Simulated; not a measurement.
# The 1T-PdTe2 monolayer between two gates

Aim: charge, voltage and capacitance of the 1T-PdTe2 monolayer in a field-effect set-up.

Calculated with an electronic-structure code; plane-wave DFT, PBE-D3(BJ), built-in PAW, in the first sound run; inputs show where later runs differ.

**1. Set-up**

The cell holds 3 atoms: 2 Te and 1 Pd. Cell: a = 4.030 Å, b = 4.030 Å, c = 36.041 Å, α = 90.0°, β = 90.0°, γ = 120.0°. Vacuum lies along c.

**2. Relaxation**

The starting cell is a guess, so the in-plane lattice and the atoms are relaxed first, with the slab cut off from its images along the normal.

Input file input.yaml:

```yaml
crystal:
  lattice:
    - [4.03, 0.0, 0.0]
    - [-2.015, 3.4900823773, 0.0]
    - [0.0, 0.0, 36.0409979678]
  atoms:
    - { symbol: Te, position: [0.6666666667, 0.3333333333, 0.4647485071] }
    - { symbol: Pd, position: [0.0, 0.0, 0.5] }
    - { symbol: Te, position: [0.3333333333, 0.6666666667, 0.5352514929] }
  periodic: [true, true, false]
kpoints:
  mp_grid: { grid: [12, 12, 1] }
hamiltonian:
  xc: pbe
  dispersion: d3bj
scf:
  occupations: { method: fermi_dirac, width: 0.05 }
  convergence: { dr2_threshold: 1.0e-09 }
relax:
  f_tol: 0.004
  max_steps: 90
  cell: {}
output:
  write_potential: true
  write_density: true
  volumetric_format: npy
```

Command:

```
$ dft run input.yaml --threads 4 --pin off --max-ram 16384MiB --backend cpu --events-out ev --progress --plain --runs-dir out
```

Numbers of over 12 decimals in the logs are rounded to 6 here.

The log of the run:

```text
Warning: relax.cell: scf.convergence.dr2_threshold = 1e-9 eV is looser than the 1.90746711664e-10 eV advised for a relaxation that steers and ends on the stress (1e-10 eV for each atom of the cell: 3, times the square of relax.cell.stress_2d_tol = 0.05 N/m over 12.5 Å (the atoms' height at the walk's start and 5 Å past either face), 3.987e-2 GPa, over a crystal's default 0.05). What an SCF threshold leaves in a stress goes as its square root, and in the free energy as the threshold itself, and one threshold admits the most on a small cell: [figures from the program's tests cut] Set scf.convergence.dr2_threshold to 1.90746711664e-10 eV or tighter. [rest of the remark cut]
Engine: dft, aarch64-unknown-linux-gnu
Pseudopotentials: kind: paw
Pseudopotential: Te, paw, valence charge 16, recommended cutoff 420 eV (normal), Te.paw
Pseudopotential: Pd, paw, valence charge 18, recommended cutoff 420 eV (normal), Pd.paw
Functional definition: PBE
  parameter kappa = 0.804
  parameter beta = 0.066725
  exchange = pbe_x(kappa = kappa, mu = beta*pi^2/3)
  correlation = pbe_c(beta = beta)
Crystal: 3 atoms, lattice volume = 506.918 Å³
Basis set: ecut = 420 eV, 9961 PW (Γ), exchange–correlation on 54×54×486 points (8 copies of the dense FFT grid, shifted against one another)
Bands: 30, of which v1, the nominal top of the filled ones, is band 25 counted from 1 (24 counted from 0)
Symmetry: 12 space group operations
Space group: P-3m1 (ITA 164), of the structure as read, at distance tolerance 8.0e-5 Å
k-points: 19 of 144
Non-local potential: Te, projectors of the file, l = 0: 2, l = 1: 2, l = 2: 2, l = 3: 2
Non-local potential: Pd, projectors of the file, l = 0: 2, l = 1: 2, l = 2: 2, l = 3: 1
PAW form: soft (Blöchl's): semilocal exchange-correlation on the pseudo side does not see the compensation charge
PAW one-centre angular grid: Te, 590 points (default); XC on 64 Gauss nodes
PAW one-centre angular grid: Pd, 590 points (default); XC on 64 Gauss nodes
Initial density: superposition of atomic densities (neutral atoms: chi_scale 0, normalization atom), corrected by the library's trained network
Initial wavefunctions: pseudopotential atomic-orbital guess
Functional: x = pbe(κ = 0.804, μ = 0.219515), c = pbe(β = 0.066725)
SCF iter   1: F=—  HF=-20934.372994 eV  |F-HF|=—  |Δ(HF+E_count)|=         —  Δρ=1.49e-3  dr2=1.63e-2  ethr=1.77e-3  ⟨swp⟩=17.4  Hψ=4300  notcnv=0
preconditioner: auto → LDOS  [insulator: Δε(μ)=0.411 eV  Ē_g=8.320 eV  σ=0.050 eV  W_gap=0.97  n_scr=50 (ndim 8)  ℏωp=7.7 eV  f_vac=0.813  D(μ)=0.09/eV (n_scr^D=2)  ε∞_Penn≈1.9  β→1.0]
SCF iter   2: F=—  HF=-20934.373855 eV  |F-HF|=—  |Δ(HF+E_count)|=   8.61e-4  Δρ=2.45e-3  dr2=4.74e-2  ethr=3.26e-5  ⟨swp⟩=4.4  Hψ=1786  notcnv=0  defer=1
SCF iter   3: F=—  HF=-20934.366996 eV  |F-HF|=—  |Δ(HF+E_count)|=   6.86e-3  Δρ=3.29e-4  dr2=6.83e-4  ethr=3.26e-5  ⟨swp⟩=3.6  Hψ=1218  notcnv=0  defer=1
SCF iter   4: F=—  HF=-20934.366944 eV  |F-HF|=—  |Δ(HF+E_count)|=   5.21e-5  Δρ=4.30e-5  dr2=1.22e-5  ethr=1.37e-6  ⟨swp⟩=3.3  Hψ=1143  notcnv=0  defer=1
SCF iter   5: F=—  HF=-20934.366923 eV  |F-HF|=—  |Δ(HF+E_count)|=   2.08e-5  Δρ=2.57e-5  dr2=4.85e-6  ethr=2.45e-8  ⟨swp⟩=3.8  Hψ=1307  notcnv=0  defer=1
SCF iter   6: F=—  HF=-20934.367046 eV  |F-HF|=—  |Δ(HF+E_count)|=   1.23e-4  Δρ=7.70e-6  dr2=3.14e-7  ethr=9.70e-9  ⟨swp⟩=3.5  Hψ=1255  notcnv=0  defer=1
SCF iter   7: F=—  HF=-20934.367046 eV  |F-HF|=—  |Δ(HF+E_count)|=   6.27e-8  Δρ=1.39e-6  dr2=1.09e-8  ethr=6.29e-10  ⟨swp⟩=2.2  Hψ=1001  notcnv=0  defer=1
SCF iter   8: F=—  HF=-20934.367046 eV  |F-HF|=—  |Δ(HF+E_count)|=   2.40e-8  Δρ=4.53e-7  dr2=1.50e-9  ethr=2.17e-11  ⟨swp⟩=3.8  Hψ=1327  notcnv=0  defer=1
SCF iter   9: F=-20934.367046 eV  HF=-20934.367046 eV  |F-HF|=3.86e-10  |Δ(HF+E_count)|=   1.60e-9  Δρ=5.96e-8  dr2=2.32e-11  ethr=2.00e-12  ⟨swp⟩=11.9  Hψ=4086  notcnv=0
SCF 1 converged in 9 iterations: F = -20934.367046 eV  dr2 = 2.32e-11
  greatest PAW one-centre occupation: 0.999 electrons in one spin orbital (limit 2), on the Pd atom at site 1 (counted from 0), in its partial waves of l = 0
relax step   1: F+E_penalty+E_count = -20934.36704590 eV  Δ(F+E_penalty+E_count) = +0.000e0 eV  max|allowed force component| = 9.403e-1 eV/Å  Δτ_max = 0.0000 Å  P = +1.467 N/m  Ω = 506.918 Å³  fix = [c, alpha, beta]  reactions: c +0.000 N/m  (9 SCF iters, accepted)
Crystal: 3 atoms, lattice volume = 506.182 Å³
Basis set: ecut = 420 eV, 9925 PW (Γ), exchange–correlation on 54×54×486 points (8 copies of the dense FFT grid, shifted against one another)
Initial density: handed on by an earlier stage of this run
Initial wavefunctions: those handed on with the density
iter 1 solved again at ethr=6.05e-5 eV; its pass at ethr=3.10e-3 eV (dr2=3.02e-2 eV) is discarded
SCF iter   1: F=—  HF=-20934.390256 eV  |F-HF|=—  |Δ(HF+E_count)|=         —  Δρ=3.61e-3  dr2=3.26e-2  ethr=6.05e-5  ⟨swp⟩=3.1  Hψ=4126  notcnv=0
preconditioner: auto → LDOS  [metal: Δε(μ)=0.101 eV  Ē_g=7.881 eV  σ=0.050 eV  W_gap=0.43  n_scr=50 (ndim 8)  ℏωp=7.7 eV  f_vac=0.801  D(μ)=0.66/eV (n_scr^D=4)  β→1.0]
SCF iter   2: F=—  HF=-20934.396178 eV  |F-HF|=—  |Δ(HF+E_count)|=   5.92e-3  Δρ=1.62e-3  dr2=3.71e-2  ethr=6.05e-5  ⟨swp⟩=4.1  Hψ=1356  notcnv=0  defer=1
SCF iter   3: F=—  HF=-20934.389974 eV  |F-HF|=—  |Δ(HF+E_count)|=   6.20e-3  Δρ=9.33e-4  dr2=1.12e-2  ethr=6.05e-5  ⟨swp⟩=3.7  Hψ=1299  notcnv=0
SCF iter   4: F=—  HF=-20934.388552 eV  |F-HF|=—  |Δ(HF+E_count)|=   1.42e-3  Δρ=2.40e-4  dr2=8.24e-4  ethr=2.23e-5  ⟨swp⟩=2.3  Hψ=869  notcnv=0  defer=1
SCF iter   5: F=—  HF=-20934.388385 eV  |F-HF|=—  |Δ(HF+E_count)|=   1.66e-4  Δρ=6.04e-5  dr2=3.06e-5  ethr=1.65e-6  ⟨swp⟩=3.4  Hψ=1180  notcnv=0  defer=1
SCF iter   6: F=—  HF=-20934.388420 eV  |F-HF|=—  |Δ(HF+E_count)|=   3.46e-5  Δρ=1.32e-5  dr2=1.21e-6  ethr=6.11e-8  ⟨swp⟩=3.1  Hψ=1014  notcnv=0  defer=1
SCF iter   7: F=—  HF=-20934.388535 eV  |F-HF|=—  |Δ(HF+E_count)|=   1.15e-4  Δρ=4.01e-6  dr2=7.56e-8  ethr=2.42e-9  ⟨swp⟩=3.5  Hψ=1232  notcnv=0  defer=1
SCF iter   8: F=—  HF=-20934.388535 eV  |F-HF|=—  |Δ(HF+E_count)|=   6.95e-8  Δρ=7.84e-7  dr2=1.84e-9  ethr=1.51e-10  ⟨swp⟩=3.7  Hψ=1304  notcnv=0  defer=1
SCF iter   9: F=-20934.388535 eV  HF=-20934.388535 eV  |F-HF|=3.03e-9  |Δ(HF+E_count)|=   1.01e-8  Δρ=1.45e-7  dr2=9.62e-11  ethr=2.00e-12  ⟨swp⟩=11.3  Hψ=3868  notcnv=0
SCF 2 converged in 9 iterations: F = -20934.388535 eV  dr2 = 9.62e-11
relax step   2: F+E_penalty+E_count = -20934.38853478 eV  Δ(F+E_penalty+E_count) = -2.149e-2 eV  max|allowed force component| = 7.123e-1 eV/Å  Δτ_max = 0.1949 Å  P = -2.810 N/m  Ω = 506.182 Å³  energy of the carried Pulay correction = +2.672e-5 eV  fix = [c, alpha, beta]  reactions: c -0.000 N/m  (9 SCF iters, accepted)
Crystal: 3 atoms, lattice volume = 498.161 Å³
Basis set: ecut = 420 eV, 9841 PW (Γ), exchange–correlation on 54×54×486 points (8 copies of the dense FFT grid, shifted against one another)
iter 1 solved again at ethr=3.19e-5 eV; its pass at ethr=3.10e-3 eV (dr2=1.59e-2 eV) is discarded
SCF iter   1: F=—  HF=-20934.469601 eV  |F-HF|=—  |Δ(HF+E_count)|=         —  Δρ=1.55e-3  dr2=1.37e-2  ethr=3.19e-5  ⟨swp⟩=2.3  Hψ=3900  notcnv=0
preconditioner: auto → LDOS  [insulator: Δε(μ)=0.225 eV  Ē_g=8.083 eV  σ=0.050 eV  W_gap=0.78  n_scr=50 (ndim 8)  ℏωp=7.8 eV  f_vac=0.806  D(μ)=0.26/eV (n_scr^D=2)  ε∞_Penn≈1.9  β→1.0]
SCF iter   2: F=—  HF=-20934.483573 eV  |F-HF|=—  |Δ(HF+E_count)|=   1.40e-2  Δρ=3.40e-3  dr2=1.06e-1  ethr=2.75e-5  ⟨swp⟩=3.3  Hψ=1374  notcnv=0  recentre
SCF iter   3: F=—  HF=-20934.468236 eV  |F-HF|=—  |Δ(HF+E_count)|=   1.53e-2  Δρ=7.88e-4  dr2=3.31e-3  ethr=2.75e-5  ⟨swp⟩=3.4  Hψ=1493  notcnv=0  defer=1
SCF iter   4: F=—  HF=-20934.467947 eV  |F-HF|=—  |Δ(HF+E_count)|=   2.90e-4  Δρ=1.14e-4  dr2=6.64e-5  ethr=6.63e-6  ⟨swp⟩=2.4  Hψ=834  notcnv=0  defer=1
SCF iter   5: F=—  HF=-20934.467912 eV  |F-HF|=—  |Δ(HF+E_count)|=   3.48e-5  Δρ=2.87e-5  dr2=4.70e-6  ethr=1.33e-7  ⟨swp⟩=4.4  Hψ=1419  notcnv=0  defer=1
SCF iter   6: F=—  HF=-20934.468032 eV  |F-HF|=—  |Δ(HF+E_count)|=   1.20e-4  Δρ=1.01e-5  dr2=5.03e-7  ethr=9.40e-9  ⟨swp⟩=3.5  Hψ=1162  notcnv=0  defer=1
SCF iter   7: F=—  HF=-20934.468032 eV  |F-HF|=—  |Δ(HF+E_count)|=   4.14e-7  Δρ=1.25e-6  dr2=3.96e-9  ethr=1.01e-9  ⟨swp⟩=2.6  Hψ=1159  notcnv=0  defer=1
SCF iter   8: F=-20934.468032 eV  HF=-20934.468032 eV  |F-HF|=2.24e-9  |Δ(HF+E_count)|=   3.48e-8  Δρ=2.79e-7  dr2=2.46e-10  ethr=2.00e-12  ⟨swp⟩=13.0  Hψ=4557  notcnv=0
SCF 3 converged in 8 iterations: F = -20934.468032 eV  dr2 = 2.46e-10
relax step   3: F+E_penalty+E_count = -20934.46803239 eV  Δ(F+E_penalty+E_count) = -7.950e-2 eV  max|allowed force component| = 9.466e-2 eV/Å  Δτ_max = 0.0649 Å  P = -0.738 N/m  Ω = 498.161 Å³  energy of the carried Pulay correction = +3.205e-4 eV  fix = [c, alpha, beta]  reactions: c -0.000 N/m  (8 SCF iters, accepted)
[...]
relax step   4: F+E_penalty+E_count = -20934.47207874 eV  Δ(F+E_penalty+E_count) = -4.046e-3 eV  max|allowed force component| = 3.482e-2 eV/Å  Δτ_max = 0.0033 Å  P = -0.088 N/m  Ω = 493.085 Å³  energy of the carried Pulay correction = +5.088e-4 eV  fix = [c, alpha, beta]  reactions: c -0.000 N/m  (7 SCF iters, accepted)
[...]
relax step   5: F+E_penalty+E_count = -20934.47273657 eV  Δ(F+E_penalty+E_count) = -6.578e-4 eV  max|allowed force component| = 1.692e-2 eV/Å  Δτ_max = 0.0075 Å  P = -0.013 N/m  Ω = 490.893 Å³  energy of the carried Pulay correction = +5.908e-4 eV  fix = [c, alpha, beta]  reactions: c -0.000 N/m  (6 SCF iters, accepted)
[...]
relax step   6: F+E_penalty+E_count = -20934.47286388 eV  Δ(F+E_penalty+E_count) = -1.273e-4 eV  max|allowed force component| = 6.713e-4 eV/Å  Δτ_max = 0.0043 Å  P = -0.008 N/m  Ω = 489.957 Å³  energy of the carried Pulay correction = +6.258e-4 eV  fix = [c, alpha, beta]  reactions: c -0.000 N/m  (6 SCF iters, accepted)
Initial wavefunctions: pseudopotential atomic-orbital guess (no wavefunctions were taken with the density)
iter 1 solved again at ethr=2.38e-6 eV; its pass at ethr=3.10e-3 eV (dr2=1.19e-3 eV) is discarded
SCF iter   1: F=—  HF=-20934.472108 eV  |F-HF|=—  |Δ(HF+E_count)|=         —  Δρ=2.19e-5  dr2=3.71e-7  ethr=2.38e-6  ⟨swp⟩=5.1  Hψ=6047  notcnv=0
eigensolver tolerance schedule: the retry pair's looser diagonalisation over-reported the residual by 3206.31 of it (diagonalisation noise at an unbounded share of the residual, at the tolerance the schedule requests for it); recorded, not acted on — ethr = c·dr2/N_el stays at c = 1.0e-1
preconditioner: auto → LDOS  [insulator: Δε(μ)=0.130 eV  Ē_g=8.165 eV  σ=0.050 eV  W_gap=0.53  n_scr=50 (ndim 8)  ℏωp=7.9 eV  f_vac=0.805  D(μ)=0.50/eV (n_scr^D=4)  ε∞_Penn≈1.9  β→1.0]
SCF iter   2: F=—  HF=-20934.472213 eV  |F-HF|=—  |Δ(HF+E_count)|=   1.05e-4  Δρ=5.69e-6  dr2=1.64e-7  ethr=7.43e-10  ⟨swp⟩=4.8  Hψ=1790  notcnv=0
SCF iter   3: F=—  HF=-20934.472213 eV  |F-HF|=—  |Δ(HF+E_count)|=   1.46e-8  Δρ=6.84e-6  dr2=3.91e-7  ethr=3.27e-10  ⟨swp⟩=3.0  Hψ=1167  notcnv=0
SCF iter   4: F=—  HF=-20934.472213 eV  |F-HF|=—  |Δ(HF+E_count)|=   1.79e-8  Δρ=1.41e-6  dr2=1.63e-8  ethr=3.27e-10  ⟨swp⟩=2.5  Hψ=809  notcnv=0
SCF iter   5: F=—  HF=-20934.472213 eV  |F-HF|=—  |Δ(HF+E_count)|=   2.34e-9  Δρ=5.55e-7  dr2=2.07e-9  ethr=3.27e-11  ⟨swp⟩=3.1  Hψ=1207  notcnv=0
SCF iter   6: F=-20934.472213 eV  HF=-20934.472213 eV  |F-HF|=7.28e-11  |Δ(HF+E_count)|=  6.22e-10  Δρ=6.17e-8  dr2=4.48e-11  ethr=2.00e-12  ⟨swp⟩=17.5  Hψ=4574  notcnv=0
SCF 7 converged in 6 iterations: F = -20934.472213 eV  dr2 = 4.48e-11
relax step   7: F+E_penalty+E_count = -20934.47221279 eV  Δ(F+E_penalty+E_count) = +6.511e-4 eV  max|allowed force component| = 7.109e-4 eV/Å  Δτ_max = 0.0000 Å  P = -0.006 N/m  Ω = 489.957 Å³  fix = [c, alpha, beta]  reactions: c -0.000 N/m  stress off target by 6.32e-3 N/m on what of the cell is left free  SCF on the basis re-selected at this cell (its energy is not comparable with the rows above)  (6 SCF iters)
basis re-selected at this cell: Δ(F+E_penalty+E_count) = +6.511e-4 eV, ΔP = +0.002 N/m vs the last step (what re-selecting the basis moved, of the pressure what is left beyond the Pulay correction that the steps carried, after the strain that the cell walked since its last selection, with what the two solves' SCF thresholds leave and, on support functions, any second-order correction that the steps lacked; it is no m [...]
SCF converged after 6 iterations
Free energy (F): -20934.472213 eV
Harris-Foulkes:  -20934.472213 eV  (|F-HF|=7.28e-11)
Internal energy: -20934.467437 eV  (E = F + TS)
E sigma→0 (E₀):  -20934.469825 eV
Entropy (-TS):   -0.004776 eV (-1.592 meV/atom)
Fermi energy:    -4.452579 eV
--- Per-component energies (eV) ---
  E_band       = -1551.096636
  E_kinetic    = 874.251003
  E_local      = -131159.103559  (includes V_loc(G=0)·N_el)
  E_nonlocal   = -404.577239
  E_hartree    = 65323.590187
  E_xc         = -417.154044
  E_vxc        = -419.739199  (∫ρ·V_xc dr)
  E_paw        = -13074.702316  (= ΣΔE_a)
  E_vpaw       = -1089.108630  (= ΣTr[D̂ρ^β])
  E_aug_tail   = -0.000181  (compensation charges beyond the density's cutoff)
  E_ewald      = 57924.223035
  E_disp       = -0.994322  (pairwise vdW)
  E_smearing   = -0.004776  (= −TS)
  E_closure    = 0.000000  (closes the sum)
  Σ components = -20934.472213   (vs F -20934.472213, Δ=0.00e0)
--- Forces (eV/Å), atoms counted from 1 ---
  atom   1  Te     0.00000000     0.00000000    -0.00071090
  atom   2  Pd    -0.00000000     0.00000000     0.00000000
  atom   3  Te     0.00000000    -0.00000000     0.00071090
  max |Σ_I F_I| component: 1.45e-19 eV/Å
--- 2D stress c σ (N/m, compression-positive) ---
       -0.006321      -0.000000      -0.000000
        0.000000      -0.006321      -0.000000
       -0.000000      -0.000000      -0.000000
  P = ½ c Tr σ = -0.0063 N/m
--- Band table (eV; the first three rows and the last of 19) ---
  k-point 0: bands = [... 21 lower, -6.6758, -5.3875, -4.4856, -4.4856, -2.8067, -2.8067, -0.7432, -0.5182, ... 1 higher]
  k-point 1: bands = [... 21 lower, -6.7406, -5.2825, -4.8355, -4.5855, -3.2661, -2.8827, -0.5987, -0.3782, ... 1 higher]
  k-point 2: bands = [... 21 lower, -6.9552, -5.5638, -5.0051, -4.8933, -4.0826, -3.0084, -0.2929, -0.1335, ... 1 higher]
  k-point 18: bands = [... 21 lower, -7.8814, -7.1554, -6.6109, -6.6109, -4.0417, -4.0417, 0.3326, 1.8201, ... 1 higher]
  the weakly bound empty levels are not read free of the cell's end (no_gap_told)
--- Relaxed structure (6 steps of the walk, 6 accepted, 1 SCFs on fresh bases) ---
  F+E_penalty+E_count = -20934.47221279 eV   max|allowed force component| = 7.109e-4 eV/Å   (the final SCF, on the basis selected at the relaxed cell)
  cell:  # Å, volume = 489.9573 Å³
    - [3.962009, 0.0, 0]
    - [-1.981004, 3.431200, 0]
    - [0, 0, 36.0409979678]
  atoms:
    - { symbol: Te, position: [0.666667, 0.333333, 0.460904] }
    - { symbol: Pd, position: [0, 0, 0.500000] }
    - { symbol: Te, position: [0.333333, 0.666667, 0.539096] }
```

It took 35 s on 4 threads of Arm Neoverse V1, shared host; peak memory 0.95 GiB.

Relaxation path:

| step | energy less that of the first step (eV) | largest force component (eV/Å) | volume (Å³) |
| --- | --- | --- | --- |
| 1 | 0.0000 | 0.9403 | 506.92 |
| 2 | -0.0215 | 0.7123 | 506.18 |
| 3 | -0.1010 | 0.0947 | 498.16 |
| 4 | -0.1050 | 0.0348 | 493.08 |
| 5 | -0.1057 | 0.0169 | 490.89 |
| 6 | -0.1058 | 0.0007 | 489.96 |
| 7* | -0.1052 | 0.0007 | 489.96 |

Relaxation steps marked * repeat the geometry before them on a plane-wave basis chosen anew for their cell, so energy and pressure can jump there.

Forces are held to the 12 operations that the run works with; a distortion that breaks them can't arise in this run.

| cell as run | before | after | change |
| --- | --- | --- | --- |
| a (Å) | 4.030 | 3.962 | -1.7 % |
| b (Å) | 4.030 | 3.962 | -1.7 % |

The atoms that moved most (Å, along periodic axes as changes of fractional coordinates times the final cell, across vacuum about the mean position):

| atom | dx | dy | dz | length |
| --- | --- | --- | --- | --- |
| Te1 | 0.000 | 0.000 | -0.139 | 0.139 |
| Te3 | 0.000 | 0.000 | 0.139 | 0.139 |

The relaxed structure:

```xyz
3
Lattice="3.9620 0.0000 0.0000 -1.9810 3.4312 0.0000 0.0000 0.0000 36.0410" Properties=species:S:1:pos:R:3
Te    1.9810    1.1437   16.6114
Pd    0.0000    0.0000   18.0205
Te    0.0000    2.2875   19.4296
```

Numbers from this step:

| Quantity | Value |
| --- | --- |
| energy at zero smearing | -20934.4698 eV |

The lattice constant a goes from 4.030 to 3.962 Å.

(Part 1 of 4 ends here.)

[Logs are printed without paths, hosts, clocks, repeated set-up lines and the standing remarks that a program may print on its own settings, such as how far it seeks lower states.]

[Hosts, paths, dates, database ids (printed as entryN), source tags and the programs' standing remarks are cut or masked in the printed files.]

[Maps of the electrostatic potential energy from the program leave out the sawtooth potential of an applied field or a dipole correction, so their vacuum need not be flat; planar profiles and work functions include it.]
